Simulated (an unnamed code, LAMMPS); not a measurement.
# Site preference of S in place of O in 48Ga2O3-52ZnO (mol %) with crystalline order left by the classical run (93 atoms), part 2 of 4

At which site of 48Ga2O3-52ZnO (mol %) with crystalline order left by the classical run (93 atoms) does S in place of O cost least, and what about the site decides it?

unnamed code; Kohn-Sham DFT, RPBE, PAW (set soft_2), plane waves.

The cell: 26 Ga, 14 Zn and 53 O. The quench rate of 20 K/ps is orders of magnitude faster than experiment. The starting topology of bonds comes from the classical model. Only the Γ point is sampled, in a cell whose shortest periodic width is 10 Å.

So far. Step 2 (Single point at the start): The r.m.s. force at the start is 0.43 eV/Å. Step 3 (Relaxation): The relaxation converged after 12 steps, 3.55 eV below its start, with a largest force component of 0.038 eV/Å.

## Step 4: Single point at the relaxed geometry

The electronic structure is read at the final geometry, in a run of its own.

input.yaml

```yaml
crystal:
  lattice:
    - [10.01908, 0.0, 0.0]
    - [0.0, 10.01908, 0.0]
    - [0.0, 0.0, 10.01908]
  atoms:
    - { symbol: Ga, position: [0.46924, 0.21929, 0.95887] }
    - { symbol: Ga, position: [0.43129, 0.40531, 0.7206] }
    - { symbol: Ga, position: [0.64094, 0.05454, 0.40084] }
    - { symbol: Ga, position: [0.88332, 0.77929, 0.51884] }
    - { symbol: Ga, position: [0.1284, 0.98102, 0.52991] }
    - { symbol: Ga, position: [0.39528, 0.86382, 0.43908] }
    [... 81 atom lines left out ...]
    - { symbol: O, position: [0.04788, 0.11682, 0.22057] }
    - { symbol: O, position: [0.9997, 0.93956, 0.67845] }
    - { symbol: O, position: [0.74603, 0.47246, 0.99615] }
    - { symbol: O, position: [0.65565, 0.48213, 0.54891] }
    - { symbol: O, position: [0.11735, 0.15881, 0.96817] }
    - { symbol: O, position: [0.70558, 0.19292, 0.54697] }
kpoints:
  mp_grid: { grid: [1, 1, 1] }
hamiltonian:
  xc: rpbe
scf:
  occupations: { method: fixed }
output:
  forces: true
  stress: true
  populations: true
  dos:
    method: { smearing: { sigma: 0.1 } }
    de: 0.1
    projected: { site_lists: { Ga: [Ga], O: [O], Zn: [Zn] } }
  eigenvalues: true
  write_density: true
  write_potential: true
  volumetric_format: npy
  elf: true
```

The run is started by

```console
dft run input.yaml --threads 4 --pin off --max-ram 8192MiB --backend cpu --events-out ev --progress --plain --runs-dir out
```

Numbers of over 12 decimals in the logs are rounded to 6 here.

The log of the run:

```text
[...]
Crystal: 93 atoms, lattice volume = 1005.735 Å³
Basis set: ecut = 420 eV, 19597 PW (Γ), exchange–correlation on 144×144×144 points (8 copies of the dense FFT grid, shifted against one another)
Bands: 505, of which v1, the nominal top of the filled ones, is band 412 counted from 1 (411 counted from 0)
Symmetry: 1 space group operations
[...]
k-points: 1
[...]
SCF iter   1: F=—  HF=-175223.693876 eV  |F-HF|=—  |Δ(HF+E_count)|=         —  Δρ=6.41e-3  dr2=3.53e-1  ethr=1.77e-3  ⟨swp⟩=5.0  Hψ=1498  notcnv=0  defer=91
[...]
SCF iter  11: F=-175223.607573 eV  HF=-175223.607573 eV  |F-HF|=3.32e-9  |Δ(HF+E_count)|=   2.26e-7  Δρ=3.17e-6  dr2=8.97e-8  ethr=1.21e-11  ⟨swp⟩=18.0  Hψ=4347  notcnv=0
SCF 1 converged in 11 iterations: F = -175223.607573 eV  dr2 = 8.97e-8
[...]
SCF converged after 11 iterations
Free energy (F): -175223.607573 eV
[...]
Internal energy: -175223.607573 eV  (E = F + TS)
E sigma→0 (E₀):  -175223.607573 eV
Fermi energy:    8.511159 eV
[...]
--- Forces (eV/Å), atoms counted from 1 ---
  atom   1  Ga     0.03745591    -0.03415106    -0.03413773
  atom   2  Ga     0.00357715     0.00358285    -0.02770451
  atom   3  Ga     0.01211178    -0.00183748     0.01418869
  atom   4  Ga     0.01174823     0.00529246     0.01798682
  atom   5  Ga    -0.01765614     0.01038145    -0.00884090
  atom   6  Ga    -0.00264982    -0.00231930     0.01577188
  atom   7  Ga    -0.02749080     0.00892339     0.00823940
  atom   8  Ga    -0.00872498    -0.01038778    -0.00395692
  atom   9  Ga     0.00181034    -0.00591224    -0.00600950
  atom  10  Ga     0.01723231    -0.01218906     0.00580006
  atom  11  Ga    -0.00762500     0.00761416    -0.00677201
  atom  12  Ga     0.00072519     0.01431457     0.01163988
  atom  13  Ga     0.02193268     0.00796700    -0.01791141
  atom  14  Ga     0.00563794    -0.00632066     0.00002842
[...]
atom  92  O      0.01516268     0.00420328     0.01397457
  atom  93  O      0.00218989     0.00838982    -0.01583487
  max |Σ_I F_I| component: 1.05e-4 eV/Å
--- Stress (GPa, compression-positive) ---
       10.539902      -0.118573       0.595327
       -0.118573      11.846799       2.396098
        0.595327       2.396098      12.396415
  P = ⅓ Tr σ = 11.5944 GPa (115.944 kbar)
--- Band table (eV) ---
[...]
--- Löwdin populations: 93 sites ---
  site symbol       q [e]
     0     Ga     11.9863
     1     Ga     11.9766
     2     Ga     11.9954
[...]
92      O      6.6435
  spilling = 0.004807 (of n_electrons = 824.000000)
```

Elapsed: 12 s, on 4 threads of Intel Xeon 6975P-C (Granite Rapids), shared host; peak memory 1.7 GiB; 45 s of CPU time.

Read from the output:

- free energy: -175223.6076 eV
- free energy per atom: -1884.1248 eV/atom
- SCF cycles: 11
- pressure: 11.59 GPa
- r.m.s. force component: 0.01202 eV/Å
- longest force: 0.06111 eV/Å
- Fermi energy: 8.511 eV
- gap (highest filled to lowest empty level): 1.39 eV
- spilling of the projection: 0.004807

Löwdin charges by element and coordination (they lack the spilled electrons, 0.043 e an atom on average):

```csv
element,coordination,atoms,mean charge (e),spread,least,most
Ga,all,26,0.984,0.0389,0.895,1.07
Ga,4,7,0.985,0.0515,0.895,1.07
Ga,5,9,0.979,0.0401,0.908,1.04
Ga,6,10,0.986,0.0248,0.937,1.02
O,all,53,-0.803,0.129,-1.20,-0.638
O,3,16,-0.744,0.0868,-0.973,-0.654
O,4,35,-0.837,0.134,-1.20,-0.638
O,5,2,-0.674,0.0013,-0.675,-0.672
Zn,all,14,1.50,0.0246,1.45,1.53
Zn,3,1,1.50,0,1.50,1.50
Zn,4,5,1.48,0.0103,1.46,1.49
Zn,5,6,1.50,0.0279,1.45,1.53
Zn,6,2,1.52,0.0015,1.52,1.52
```

Density of states as counts of states in windows of 1 eV (from the Fermi level), total and the larger projections:

```csv
from (eV),to (eV),total,O p,Zn d,Ga d
-14,-13,193.8,3.3,0.1,187.9
-13,-12,66.2,0.9,0.1,60.6
-12,-8,0.0,0.0,0.0,0.0
-8,-7,8.9,5.2,0.7,0.1
-7,-6,35.3,18.8,6.5,0.4
-6,-5,81.3,28.5,43.3,0.5
-5,-4,92.3,26.6,56.9,0.5
-4,-3,60.1,35.1,15.4,0.6
-3,-2,61.3,47.8,6.5,0.7
-2,-1,68.8,59.5,4.8,0.9
-1,0,48.9,42.4,4.6,0.4
0,1,1.1,1.0,0.1,0.0
1,2,2.0,0.1,0.0,0.0
2,3,0.0,0.0,0.0,0.0
3,4,4.4,1.1,0.0,0.0
4,5,11.6,2.9,0.0,0.0
```

With fixed occupations the program's Fermi level is the highest filled level; weight inside the gap is the broadening of levels at its edges.

Between -20 and -14 eV lie 106 more states.

The levels nearest the highest filled one (over half full), pooled over k-points and spins:

```csv
level less the highest filled one (eV),occupation
-0.378,2
-0.354,2
-0.332,2
-0.269,2
-0.160,2
0,2
1.39,0
3.56,0
3.80,0
4.04,0
4.30,0
4.33,0
```

Valence density in the bc plane at fractional x = 0.602, with atoms of Ga and Zn and O within 0.2 Å of it. It is the smooth field of the valence electrons, not physical close to the nuclei.

Values in e/Å³, 13 rows by 16 columns, each cell a mean:
```
 0  1  0  0  0  0  0  0  1 11  6  0  0  1  4  2
 0  0  0  1  2  1  0  0  0  0  0  0  0  0  3  1
 0  0  0  1  4  2  0  0  1  1  0  0  0  0  0  0
 0  3 14  2  1  0  0  0  0  1  0  0  0  0  0  0
 0  1  6  1  0  0  0  0  0  0  0  0  0  9 10  0
 0  0  0  0  0  0  0  2  1  0  0  0  0  3  3  0
 0  0  0  0  1  9  2  1  1  1  1  0  0  0  0  0
 4  4  0  0  1 13  2  0  1 13 10  0  0  0  0  0
 1  1  0  0  0  0  0  0  0  2  2  0  0  0  1  1
 0  0  0  0  0  0  0  0  0  1  2  0  0  0  1  0
 0  0  0  0  0  0  0  0  0  2  5  1  0  0  0  0
 1  2  0  0  0  1  1  0  0  1  1  0  0  0  0  0
 3  5  1  0  0  0  0  0  0  7  4  0  0  0  0  0
```
Columns run along b (10.0 Å), rows up along c (10.0 Å). Atoms in or near the plane, at fractional coordinates: Ga at (0.34, 0.45), Ga at (0.14, 0.70), Ga at (0.87, 0.62), Zn at (0.61, 0.98), Zn at (0.61, 0.40), O at (0.28, 0.82), O at (0.64, 0.19), O at (0.07, 0.04).

Electrostatic potential energy in the bc plane at fractional x = 0.602, with atoms of Ga and Zn and O within 0.2 Å of it. With pseudopotentials it is smooth inside the atoms' cores, unlike the true potential.

Ten even steps from '0' (-27 eV) to '9' (14 eV), each cell a mean:
```
8879999999999972000489973225
8999999999999985113799851003
8999998768999998767899962115
9999995003999998889999986568
9987784003999987789999999899
9864456447999987789999999999
8643335899999876678999876788
8633335899999887678998633458
8753347999999988889997433347
8887778999998679999998533347
9999999887786348999998754578
8888998744467568888999988888
6456898533347886324799999988
3334788533337873000489999986
3334788743458873000489999986
5446899887789985213689999777
8778999999999999778899999668
9999999999999999966899999999
9999999998899999500499999999
9999999988789999400399999999
9999999987789999833799999999
7336999986789999888999999999
4002999998899986335899999999
5004999999999972001589998778
```
Columns run along b (10.0 Å; values clipped at the 3rd and 97th percentile), rows up along c (10.0 Å). Atoms in or near the plane, at fractional coordinates: Ga at (0.34, 0.45), Ga at (0.14, 0.70), Ga at (0.87, 0.62), Zn at (0.61, 0.98), Zn at (0.61, 0.40), O at (0.28, 0.82), O at (0.64, 0.19), O at (0.07, 0.04).

Between filled and empty levels lie 1.39 eV (at Γ alone); a semilocal functional tends to put such gaps too low. In a disordered cell it changes from sample to sample, and tail or defect levels can set it. Mean Löwdin charges: Ga +0.98, O -0.80, Zn +1.50 e (they miss 0.48 % of the electrons, so they add up to more than the cell's charge).

## Step 5: S on a site of O, site O89

The site has 3 bonded neighbours (Ga3) at 2.00 Å on average, by cutoffs that count no bonds between two metal atoms or like ions. The change is made in the relaxed cell and the atoms are relaxed again, with spin allowed.

input.yaml

```yaml
crystal:
  lattice:
    - [10.01908, 0.0, 0.0]
    - [0.0, 10.01908, 0.0]
    - [0.0, 0.0, 10.01908]
  atoms:
    [... atom lines 1 to 85 left out ...]
    - { symbol: O, position: [0.23037, 0.1116, 0.62968] }
    - { symbol: O, position: [0.24923, 0.30434, 0.38699] }
    - { symbol: O, position: [0.04788, 0.11682, 0.22057] }
    - { symbol: S, position: [0.9997, 0.93956, 0.67845], spin: 0.6 }
    - { symbol: O, position: [0.74603, 0.47246, 0.99615] }
    - { symbol: O, position: [0.65565, 0.48213, 0.54891] }
    - { symbol: O, position: [0.11735, 0.15881, 0.96817] }
    [... atom lines 93 to 93 left out ...]
magnetization:
  spin_polarized: true
kpoints:
  mp_grid: { grid: [1, 1, 1] }
hamiltonian:
  xc: rpbe
scf:
  occupations: { method: fermi_dirac, width: 0.025 }
  lower_state_search: "off"
output:
  forces: true
  eigenvalues: true
relax:
  f_tol: 0.05
  max_steps: 90
```

The log of the run:

```text
[...]
Crystal: 93 atoms, lattice volume = 1005.735 Å³
Basis set: ecut = 420 eV, 19597 PW (Γ), exchange–correlation on 144×144×144 points (8 copies of the dense FFT grid, shifted against one another)
Bands: 507, of which v1, the nominal top of the filled ones, is band 412 counted from 1 (411 counted from 0)
Symmetry: 1 space group operations
[...]
k-points: 1
[...]
Starting moments: Σ|m| = 2.4 μB on 4 of 93 sites
[...]
SCF iter   1: F=—  HF=-175579.269033 eV  |F-HF|=—  |Δ(HF+E_count)|=         —  Δρ=6.05e-2 (↑5.39e-2 ↓6.05e-2)  dr2=7.06e1  dr2_m=2.36e0  M=0.000 μB ∫|m|=0.199 μB  β_m=0.30  ethr=3.10e-3  ⟨swp⟩=6.0  Hψ=3822  notcnv=0  defer=9
[...]
spin=Collinear: Resta preconditioning applied to the charge; magnetization (m = ρ↑ − ρ↓) channel mixes plain (no charge-response kernel on spin).
SCF iter   2: F=—  HF=-175564.715914 eV  |F-HF|=—  |Δ(HF+E_count)|=    1.46e1  Δρ=3.83e-2 (↑3.35e-2 ↓3.83e-2)  dr2=2.93e1  dr2_m=1.16e0  M=0.000 μB ∫|m|=0.154 μB  β_m=0.30  ethr=3.10e-3  ⟨swp⟩=2.0  Hψ=1640  notcnv=0  defer=174
SCF iter   3: F=—  HF=-175556.595742 eV  |F-HF|=—  |Δ(HF+E_count)|=    8.12e0  Δρ=1.30e-2 (↑1.17e-2 ↓1.30e-2)  dr2=2.47e0  dr2_m=5.77e-1  M=0.000 μB ∫|m|=0.125 μB  β_m=0.30  ethr=3.10e-3  ⟨swp⟩=2.5  Hψ=1946  notcnv=0  defer=174
[...]
SCF iter   7: F=—  HF=-175556.191010 eV  |F-HF|=—  |Δ(HF+E_count)|=   3.67e-2  Δρ=2.02e-3 (↑2.02e-3 ↓1.99e-3)  dr2=6.40e-3  dr2_m=3.52e-2  M=0.000 μB ∫|m|=0.040 μB  β_m=0.30  ethr=9.39e-6  ⟨swp⟩=2.0  Hψ=1680  notcnv=0  defer=174
[...]
spin-set hold released at iteration 7 (site moments contracting): the magnetisation degrees of freedom join the quasi-Newton model from the next iteration; the mixer history was flushed
SCF iter   8: F=—  HF=-175556.199805 eV  |F-HF|=—  |Δ(HF+E_count)|=   8.79e-3  Δρ=1.42e-3 (↑1.41e-3 ↓1.42e-3)  dr2=3.69e-3  dr2_m=1.75e-2  M=0.000 μB ∫|m|=0.032 μB  β_m=0.65  ethr=7.76e-7  ⟨swp⟩=2.0  Hψ=1308  notcnv=0  defer=174
[...]
SCF iter  13: F=-175556.213120 eV  HF=-175556.213119 eV  |F-HF|=1.92e-6  |Δ(HF+E_count)|=   4.01e-5  Δρ=6.18e-6 (↑5.80e-6 ↓6.18e-6)  dr2=2.30e-6  dr2_m=1.59e-8  M=0.000 μB ∫|m|=0.000 μB  ethr=4.16e-9  ⟨swp⟩=12.0  Hψ=4590  notcnv=0
WARN: the starting moments were not kept: the SCF closed with an absolute magnetisation of 3.1e-4 μB, where they sum to 2.4 μB in size (4 sites). That is at most 0.1 of that sum. Measured as dr2_m measures the in/out step, that magnetisation stands 2.5e-9 eV from none, [...]
SCF 1 converged in 13 iterations: F = -175556.213120 eV  dr2 = 2.30e-6
[...]
relax step   1: F+E_penalty+E_count = -175556.21312044 eV  Δ(F+E_penalty+E_count) = +0.000e0 eV  max|allowed force component| = 7.112e0 eV/Å  Δτ_max = 0.0000 Å  (13 SCF iters, dr2 threshold 6.25e-5 eV, accepted)
[...]
relax step   2: F+E_penalty+E_count = -175558.23384650 eV  Δ(F+E_penalty+E_count) = -2.021e0 eV  max|allowed force component| = 1.750e0 eV/Å  Δτ_max = 0.1960 Å  (6 SCF iters, dr2 threshold 1.00e-4 eV, accepted)
[...]
relax step   3: F+E_penalty+E_count = -175558.36145583 eV  Δ(F+E_penalty+E_count) = -1.276e-1 eV  max|allowed force component| = 7.541e-1 eV/Å  Δτ_max = 0.2000 Å  (7 SCF iters, dr2 threshold 1.00e-4 eV, accepted)
[...]
relax step   4: F+E_penalty+E_count = -175558.58240926 eV  Δ(F+E_penalty+E_count) = -2.210e-1 eV  max|allowed force component| = 5.522e-1 eV/Å  Δτ_max = 0.2000 Å  (7 SCF iters, dr2 threshold 3.55e-5 eV, accepted)
[...]
relax step   5: F+E_penalty+E_count = -175558.64919196 eV  Δ(F+E_penalty+E_count) = -6.678e-2 eV  max|allowed force component| = 2.943e-1 eV/Å  Δτ_max = 0.1211 Å  (6 SCF iters, dr2 threshold 5.66e-5 eV, accepted)
[...]
relax step   6: F+E_penalty+E_count = -175558.67055040 eV  Δ(F+E_penalty+E_count) = -2.136e-2 eV  max|allowed force component| = 3.506e-2 eV/Å  Δτ_max = 0.0335 Å  (6 SCF iters, dr2 threshold 2.46e-5 eV, accepted)
[...]
relax step   7: F+E_penalty+E_count = -175558.67055412 eV  Δ(F+E_penalty+E_count) = -3.721e-6 eV  max|allowed force component| = 3.494e-2 eV/Å  Δτ_max = 0.0000 Å  (4 SCF iters, accepted)
SCF converged after 4 iterations
Magnetization: 0.0000 μB (412.0000 up, 412.0000 down)
Absolute magnetization: 0.0000 μB (∫|ρ↑−ρ↓|, with the PAW one-centre terms)
[...]
Per-site moments (μB) at R_I (Å): [(9.081081582566755e-10, 0.774194), (-3.9328143189288436e-10, 0.749093), (-5.261680887914139e-10, 0.771341), (-9.24828243170445e-10, 0.780170), (-9.507451305056775e-9, [...]
Free energy (F): -175558.670554 eV
[...]
Internal energy: -175558.670554 eV  (E = F + TS)
E sigma→0 (E₀):  -175558.670554 eV
Fermi energy:    9.390218 eV
[...]
Σ components = -175558.670554   (vs F -175558.670554, Δ=0.00e0)
--- Forces (eV/Å), atoms counted from 1 ---
  atom   1  Ga     0.00778610     0.02825907     0.00165855
  atom   2  Ga    -0.00437984     0.00247372     0.00602629
  atom   3  Ga     0.01822090     0.00139906     0.02277070
  atom   4  Ga    -0.00468489    -0.00687368    -0.00164777
[...]
atom  93  O     -0.01792904     0.00136411    -0.00245259
  max |Σ_I F_I| component: 1.17e-4 eV/Å
--- Band table (eV) ---
[...]
--- Relaxed structure (7 steps of the walk, 7 accepted, 0 SCFs on fresh bases) ---
  F+E_penalty+E_count = -175558.67055412 eV   max|allowed force component| = 3.494e-2 eV/Å
  atoms:
    - { symbol: Ga, position: [0.468063, 0.218253, 0.959245] }
    - { symbol: Ga, position: [0.430239, 0.402311, 0.721074] }
    - { symbol: Ga, position: [0.644175, 0.051003, 0.401309] }
    - { symbol: Ga, position: [0.880956, 0.775369, 0.514626] }
[...]
- { symbol: O, position: [0.710911, 0.186880, 0.551039] }
```

Run time: 1.8 min. Hardware: 4 threads; peak memory 2.9 GiB.

The program notes that starting moments were not kept.

The relaxation converged after 7 steps, 2.46 eV below its start, with a largest force component of 0.035 eV/Å.

Local excerpt of 10 atoms (numbers count through the whole input) about the S atom, after relaxation; x, y, z are measured from there.

```csv
atom,x,y,z,distance (Å),bonds
S89,0.00,0.00,0.00,0.00,6
Ga22,0.73,1.16,1.80,2.26,5
Ga5,1.80,0.22,-1.54,2.38,6
Ga13,-1.40,-1.09,1.70,2.46,6
Ga4,-0.79,-1.83,-1.51,2.50,6
Ga19,1.49,-1.86,0.76,2.51,6
Ga18,-0.68,2.43,-0.75,2.63,5
O63,0.44,1.63,-2.07,2.67,4
O61,-2.15,-0.50,-1.82,2.87,3
O85,0.60,-0.90,-2.66,2.87,4
```

The column of bonds counts only the pairs O-Ga within 2.50 Å, O-Zn within 2.33 Å, Ga-S within 3.02 Å; other neighbours, such as metal atoms beside each other in a compound, aren't counted, and periodic images can show an atom twice.

The largest move is 0.46 Å, by S89.

(Part 2 of 4 ends here.)

[Logs are printed without paths, hosts, clocks, repeated set-up lines and the standing remarks that a program may print on its own settings, such as how far it seeks lower states.]

[Hosts, paths, dates, database ids (printed as entryN), source tags and the programs' standing remarks are cut or masked in the printed files.]
